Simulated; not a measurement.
# Simulated STM of Fe monolayer on Pt(111), started antiferromagnetic, part 4 of 5

Wanted: filled- and empty-state images of Fe monolayer on Pt(111), started antiferromagnetic.

Plane-wave DFT, PBE, built-in PAW (the session's first sound run).

So far, work function, upper face (eV): step 2 (relaxing the slab, PBE) 4.65; step 3 (images and spectra, PBE) 4.66; step 4 (another functional: hamiltonian.xc = "lda") 4.98.

In doubt: warnings of the run leave room for a lower electronic state, so energies may not be the lowest and differences between runs may mislead.

### Step 5. Another functional: hamiltonian.xc = "r2scan"

This step: plane-wave DFT, r2SCAN, built-in PAW; Tersoff-Hamann images, but for the change named below.

The geometry is kept and the functional is r2SCAN; other changes against the main runs: but for the change named below files and cutoff 420 → 500.

Input file input.yaml:

```yaml
crystal:
  lattice:
    - [5.5437171645, 0.0, 0.0]
    - [1.3859292911, 2.4004999479, 0.0]
    - [0.0, 0.0, 26.012913167]
  atoms:
    - { symbol: Pt, position: [0.33333333, 0.66666667, 0.3267607878] }
    - { symbol: Pt, position: [0.83333333, 0.66666667, 0.3267607878] }
    - { symbol: Pt, position: [0.0, 0.0, 0.4137642326] }
    - { symbol: Pt, position: [0.5, 0.0, 0.4137642326] }
    - { symbol: Pt, position: [0.164812302, 0.3345647951, 0.503558223] }
    - { symbol: Pt, position: [0.6648123018, 0.3345647953, 0.5035582229] }
    - { symbol: Pt, position: [0.3296001121, 0.6705399358, 0.5952992897] }
    - { symbol: Pt, position: [0.8296001116, 0.6705399365, 0.5952992895] }
    - { symbol: Fe, position: [0.0054256668, -0.005029961, 0.6739044969], spin: 3.0 }
    - { symbol: Fe, position: [0.505425668, -0.0050299627, 0.6739044972], spin: -3.0 }
magnetization:
  spin_polarized: true
kpoints:
  mp_grid: { grid: [12, 24, 1] }
hamiltonian:
  xc: r2scan
scf:
  occupations: { method: fermi_dirac, width: 0.05 }
  convergence: { dr2_threshold: 1.0e-09 }
  n_extra_bands: 22
efield:
  axis: 3
  dipole_correction: true
  ramp_position: 0.97
  ramp_width: 0.06
output:
  band_densities: [{ e_range: [-0.5, 0] }, { e_range: [0, 0.5] }]
  write_potential: true
  write_density: true
  volumetric_format: npy
```

Launch:

```sh
> dft run input.yaml --threads 4 --pin off --max-ram 12288MiB --backend cpu --events-out ev --progress --plain --runs-dir out
```

Numbers of over 12 decimals in the logs are rounded to 6 here.

The log of the run:

```text
[...]
Crystal: 10 atoms, lattice volume = 346.172 Å³
Basis set: ecut = 500 eV, 8745 PW (Γ), exchange–correlation on 180×96×768 points (64 copies of the dense FFT grid, shifted against one another)
Bands: 110, of which v1, the nominal top of the filled ones, is band 88 counted from 1 (87 counted from 0)
Symmetry: 1 space group operations
k-points: 146 of 288 (time reversal used)
[...]
Starting moments: Σ|m| = 6 μB on 2 of 10 sites
[...]
SCF iter   1: F=—  HF=-109262.984243 eV  |F-HF|=—  |Δ(HF+E_count)|=         —  Δρ=2.89e-2 (↑2.89e-2 ↓2.89e-2)  dr2=3.40e1  dr2_τ=1.28e-1  dr2_m=4.09e-1  M=0.000 μB ∫|m|=6.581 μB  β_m=0.30  ethr=3.10e-3  p=-0.000 e·Å  D=-1.50e-7 V/Å  ΔV_dip=0.00 eV  dr2_dipole=7.49e0  V_vac-E_F(+/−)=5.26/5.26 eV  ⟨swp⟩=7.3  Hψ=132924  notcnv=0  defer=796
[...]
SCF iter  74: F=-109262.895048 eV  HF=-109262.895048 eV  |F-HF|=2.62e-10  |Δ(HF+E_count)|=  2.62e-10  Δρ=3.70e-7 (↑3.70e-7 ↓1.95e-7)  dr2=5.46e-10  dr2_τ=8.40e-12  dr2_m=1.53e-10  M=-0.001 μB ∫|m|=7.457 μB  ethr=1.00e-12  p=0.088 e·Å  D=4.57e-2 V/Å  ΔV_dip=-1.19 eV  dr2_dipole=5.25e-11  V_vac-E_F(+/−)=4.59/5.78 eV  ⟨swp⟩=2.0  Hψ=56532  notcnv=0
SCF 1 converged in 74 iterations: F = -109262.895048 eV  dr2 = 5.46e-10
[...]
SCF iter   1: F=—  HF=-109262.895048 eV  |F-HF|=—  |Δ(HF+E_count)|=         —  Δρ=3.71e-7 (↑3.71e-7 ↓1.96e-7)  dr2=5.51e-10  dr2_τ=8.54e-12  dr2_m=1.54e-10  M=-0.001 μB ∫|m|=7.457 μB  ethr=1.00e-12  p=0.088 e·Å  D=4.57e-2 V/Å  ΔV_dip=-1.19 eV  dr2_dipole=5.30e-11  V_vac-E_F(+/−)=4.59/5.78 eV  ⟨swp⟩=1.0  Hψ=123012  notcnv=0
efield: sawtooth ramp at fractional position 0.9700 (kept from the solve that this one continues, or follows in the run), width 0.0600; the density the first Hamiltonian is built on has a dipole p = 0.088 e·Å; the dipole correction subtracts the counter field D = 4.57e-2 V/Å, which shifts the + side's vacuum level by -1.19 eV against the − side's; the planar-averaged density in the ramp window peaks in size at 3.1e-6 e/Å³
[...]
SCF iter   2: F=—  HF=-109262.895049 eV  |F-HF|=—  |Δ(HF+E_count)|=   2.75e-8  Δρ=5.36e-6 (↑5.36e-6 ↓4.21e-6)  dr2=2.46e-6  dr2_τ=2.51e-9  dr2_m=2.43e-8  M=-0.001 μB ∫|m|=7.457 μB  β_m=1.20  ethr=1.00e-12  p=0.087 e·Å  D=4.57e-2 V/Å  ΔV_dip=-1.19 eV  dr2_dipole=1.17e-6  V_vac-E_F(+/−)=4.59/5.78 eV  ⟨swp⟩=1.2  Hψ=111707  notcnv=0
[...]
SCF iter   4: F=—  HF=-109262.895048 eV  |F-HF|=—  |Δ(HF+E_count)|=   5.95e-8  Δρ=2.76e-6 (↑2.76e-6 ↓2.22e-6)  dr2=3.07e-7  dr2_τ=1.61e-9  dr2_m=4.51e-9  M=-0.000 μB ∫|m|=7.457 μB  β_m=1.20  ethr=1.00e-12  p=0.088 e·Å  D=4.57e-2 V/Å  ΔV_dip=-1.19 eV  dr2_dipole=1.18e-7  V_vac-E_F(+/−)=4.59/5.78 eV  ⟨swp⟩=1.8  Hψ=110879  notcnv=0  κ⁻¹=6.4e-3(r=2)
at 7 of the mixer's solves, the last at iteration 39, it left a direction of its history that read negative out of its fit and stepped the other way along it
[...]
WARN: The input density's exchange-correlation potential varies sharply where the density is thin. Do not read a vacuum level from v_tot or v_xc, or from such a field of the output density. On a cell that repeats whose density bears no net charge and no dipole along the vacuum's axis use v_es (v_loc + v_h of the components); under efield.dipole_correction with no amplitude use v_es + v_field, which holds any external [...]
this state was not tested for a lower state beside it, because the mixer in use, unlike msr1, does not test its closes by its own steps (another_mixer; see scf.mixing.algorithm and scf.lower_state_search)
SCF converged after 74 iterations
[...]
Magnetization: -0.0006 μB (87.9997 up, 88.0003 down)
Absolute magnetization: 7.4608 μB (∫|ρ↑−ρ↓|, with the PAW one-centre terms)
[...]
Per-site moments (μB) at R_I (Å): [(-0.018700, 1.143392), (0.018546, 1.143392), (0.012530, 1.143392), (-0.012749, 1.143392), (0.026610, 1.143392), (-0.026727, 1.143392), (-0.049651, 1.059994), (0.049558, 1.059994), (3.293417, 1.059994), (-3.293473, 1.059994)]
Free energy (F): -109262.895048 eV
[...]
Internal energy: -109262.783555 eV  (E = F + TS)
E sigma→0 (E₀):  -109262.839301 eV
Entropy (-TS):   -0.111494 eV (-11.149 meV/atom)
Fermi energy:    6.358381 eV
Dipole field:    D = 0.045738 V/Å  (p = 0.087500 e·Å, saw-weighted, corrected)
Work function:   Φ+ = 4.5909 eV   Φ− = 5.7807 eV
[...]
--- Band table (eV; the first three rows and the last of 292) ---
  k-point 0 ↑: bands = [... 84 lower, 6.0507, 6.2085, 6.2295, 6.3916, 6.5907, 6.6011, 6.7236, 6.7435, ... 18 higher]
  k-point 1 ↑: bands = [... 84 lower, 5.9529, 6.0034, 6.1932, 6.2276, 6.3717, 6.5936, 6.6897, 6.7815, ... 18 higher]
  k-point 2 ↑: bands = [... 84 lower, 5.8295, 5.9034, 6.1146, 6.2168, 6.2426, 6.3406, 6.6230, 6.8476, ... 18 higher]
  k-point 145 ↓: bands = [... 84 lower, 6.5385, 6.5656, 6.6308, 6.7442, 7.0139, 7.5708, 7.5952, 8.5441, ... 18 higher]
--- Band densities, each state counted as filled ---
  window                                       electrons  max residual (eV)  cut levels
  e_range: [-0.5, 0]                 3.965278 + 3.965278             5.5e-6           0
  e_range: [0, 0.5]                  2.902778 + 2.902778             5.4e-5           0
```

The job ended after 1.7 h (4 threads of Arm Neoverse V1, shared host; peak memory 9.2 GiB; 6.9 h of CPU time).

This step gave:

```yaml
energy_at_zero_smearing: -109262.8393 eV
total_moment: 0 μB
work_function_upper_face: 4.591 eV
work_function_lower_face: 5.781 eV
dipole_along_the_normal: 0.08750 e·Å
decay_constant_at_minus_0p5_v: 1.198 Å⁻¹
decay_constant_at_plus_0p5_v: 1.182 Å⁻¹
step_between_the_vacuum_levels: -1.190 eV
```

Tip height over the top atom over a1 and a2. Constant current at the density 5.977e-05 e/Å^3, sample bias -0.5 V.

Ten even steps from '_' (3.492 Å) to '@' (3.509 Å):
```
______..::==++++==--::..____..::====++====::..
..____..::--======--::..____..::--======--::..
........::--======--::........::--======--::..
::....::::--======--::::....::::----====--::::
::::::::----======--::::::::::::----====----::
--------========--------------========--------
================--------==============--------
====++++++++======----====++++++++======----==
==++++****++++====--====++++******++====----==
==++**######++++==--====++**######**++==----==
==++##%%%%####++==--====++####%%%%##++====--==
==++##%%%%%%##++====--==++##%%%%%%##**++==--==
==++##%%@@@@%%**++==--==++##%%@@@@%%##++==--==
==++##%%@@@@%%##++==--==++##%%@@@@%%##++==----
--++##%%@@@@%%##++==::--==**%%@@@@@@##++==::::
::==**%%@@@@@@##++==::::==++##@@@@@@%%**==::::
::--++##@@@@@@##++==::::--++##%%@@@@%%**==::::
..::==##%%@@@@##++==::..::==**%%@@@@%%**==::..
..::==++##%%%%##++--::....--++##%%%%%%**==::..
....::++##%%%%##++--......::==**%%%%##**==::..
__..::==++######++--..____..--++######++==::..
____..--++**####++--..____..::==**####++==::__
____..::==++****++--..______::--++****++==::__
______..--==++++==--..______..::==++++++==::..
```
Columns: a1 from 0 to 0.978; rows upwards: a2 from 0 to 0.958.

Tip height over the top atom over a1 and a2. Constant current at the density 5.977e-05 e/Å^3, sample bias -0.5 V, tip polarisation 0.4 along the up spin.

Ten even steps from '_' (3.43 Å) to '@' (3.54 Å):
```
@@@@@@@@%%%%##++==::..________::--==**##%%@@@@
@@@@@@@@@@%%##**==--..________..--==++##%%%%@@
@@@@@@@@@@%%##**++--::..______..::==++**##%%@@
@@@@@@@@@@%%##**++--::....__....::--++**##%%@@
@@@@@@@@@@%%##**++==--::........::--++**##%%%%
%%@@@@@@@@%%##**++==--::::....::::--==**####%%
%%@@@@@@@@%%##**++==----::::::::--====++**##%%
%%@@@@@@%%%%##**++====----::::----==++++**##%%
%%%%@@@@%%%%##**++++==----------====++****##%%
%%%%%%%%%%%%##**++++==--------====++++****####
%%%%%%%%%%####**++====----======++++++****####
%%%%%%%%%%####**++====----====++++++****######
%%%%%%%%%%##****++==------====++++****######%%
%%%%%%%%%%##**++====------====++****########%%
%%%%%%%%####**++==--------====++****####%%%%%%
%%%%%%%%####**++==--::::----==++**####%%%%%%%%
%%%%%%%%####**++----::::::--==++**####%%%%%%%%
@@%%%%%%####**++--::::..::::--++**####%%%%%%@@
@@@@%%%%%%##**++--::......::--==**####%%%%@@@@
@@@@@@%%%%##**++--::..__....--==++**##%%@@@@@@
@@@@@@%%%%##**++--::..____..::--++**##%%@@@@@@
@@@@@@@@%%##**++--::..______..--==**##%%@@@@@@
@@@@@@@@%%##**++--::..______..::==++##%%%%@@@@
@@@@@@@@%%##**++==::..______..::--++**##%%@@@@
```
Columns: a1 from 0 to 0.978; rows upwards: a2 from 0 to 0.958.

Tip height over the top atom over a1 and a2. Constant current at the density 5.554e-05 e/Å^3, sample bias +0.5 V.

Ten even steps from '_' (3.464 Å) to '@' (3.535 Å):
```
__..--++**####**==::______::==**####**==::..__
__..--++##%%%%##++--..__..::==**%%%%##**--..__
....--++##%%%%%%**==::....::==**%%%%%%##++::..
....--++##%%@@%%##++--::..::==**%%@@@@##**--::
::::--++##%%@@@@%%**==::::--==**%%@@@@%%##==--
--::--++##%%@@@@%%##++--::--==**%%@@@@@@##++==
==----++**%%@@@@@@%%**==----==**%%@@@@@@%%**==
==----++**%%@@@@@@%%**++==--==**##@@@@@@%%##++
++======**##@@@@@@%%##++======++##%%@@@@%%##**
++======++##%%@@@@%%##**======++**%%@@@@%%##**
++======++**##%%%%%%##**++====++**##%%%%%%##**
**++====++**####%%####**++======++**##%%%%##**
++++======++****####****++======++****####****
++++========++++******++++========++++******++
++==============++++++++==============++++++++
==============================================
--==========------------==========------------
----========--::::::::::--========----::::::::
::--========--::......::::--======--::::......
..::--==++==--::..____..::--==++====--..____..
__::--==++++==--..______..--==++++==--..______
__..--==++++++--..______..--==++++++==::______
__..--++****++==::______..::==++****==--..____
__..--++**##**++--..______::==**##**++--::____
```
Columns: a1 from 0 to 0.978; rows upwards: a2 from 0 to 0.958.

Tip height over the top atom over a1 and a2. Constant current at the density 5.554e-05 e/Å^3, sample bias +0.5 V, tip polarisation 0.4 along the up spin.

Ten even steps from '_' (3.45 Å) to '@' (3.56 Å):
```
::--==**######**==::..____..::====++====--::::
::--==**########++--..____..::--==++====--::::
::--==**##%%%%##**==--......::--==++++==--::::
::--==**##%%@@%%##++==::....::--==++++==--::::
::--==**##%%@@@@%%##++--::::::--==++++====--::
::--==++##%%@@@@@@##**==--::----==++++====--::
::::==++##%%@@@@@@%%##++==----====++++====--::
::::--++**%%@@@@@@@@##**====--====++++====--::
::::--==**##@@@@@@@@%%##++==========++====--::
::::::==++##%%@@@@@@%%##**++==============--::
::::::--==**##%%@@@@%%##**++++============--::
::::::--==++**##%%%%%%####**++++========----::
::::::::--==++**##########**++++========----::
::::::::--====++**######****++++========----::
::::::::::--====++**********++++======----::::
::::::::::::----====++++****++++++====----::::
::::::::::::::------====++++++++++====--::::::
::::::::::::::::::::--====++++++++====--::::::
::::::------::::....::::--==++++++====--::::::
::::--------::::........::--==++++====--::::::
::----======--::..____..::--====++====--::::::
::--====++====--..______..::--==++====--::::::
::--==++++++++==::..______::--========--::::::
::--==++******==--..______..--========--::::::
```
Columns: a1 from 0 to 0.978; rows upwards: a2 from 0 to 0.958.

Site moment by atom:

```tsv
atom	site moment (μB)
Pt1	-0.02
Pt2	0.02
Pt3	0.01
Pt4	-0.01
Pt5	0.03
Pt6	-0.03
Pt7	-0.05
Pt8	0.05
Fe9	3.29
Fe10	-3.29
```

The work function comes to 4.59 eV, -0.07 eV from the first level.

(Part 4 of 5 ends here.)

[Logs are printed without paths, hosts, clocks, repeated set-up lines and the standing remarks that a program may print on its own settings, such as how far it seeks lower states.]

[Hosts, paths, dates, database ids (printed as entryN), source tags and the programs' standing remarks are cut or masked in the printed files.]
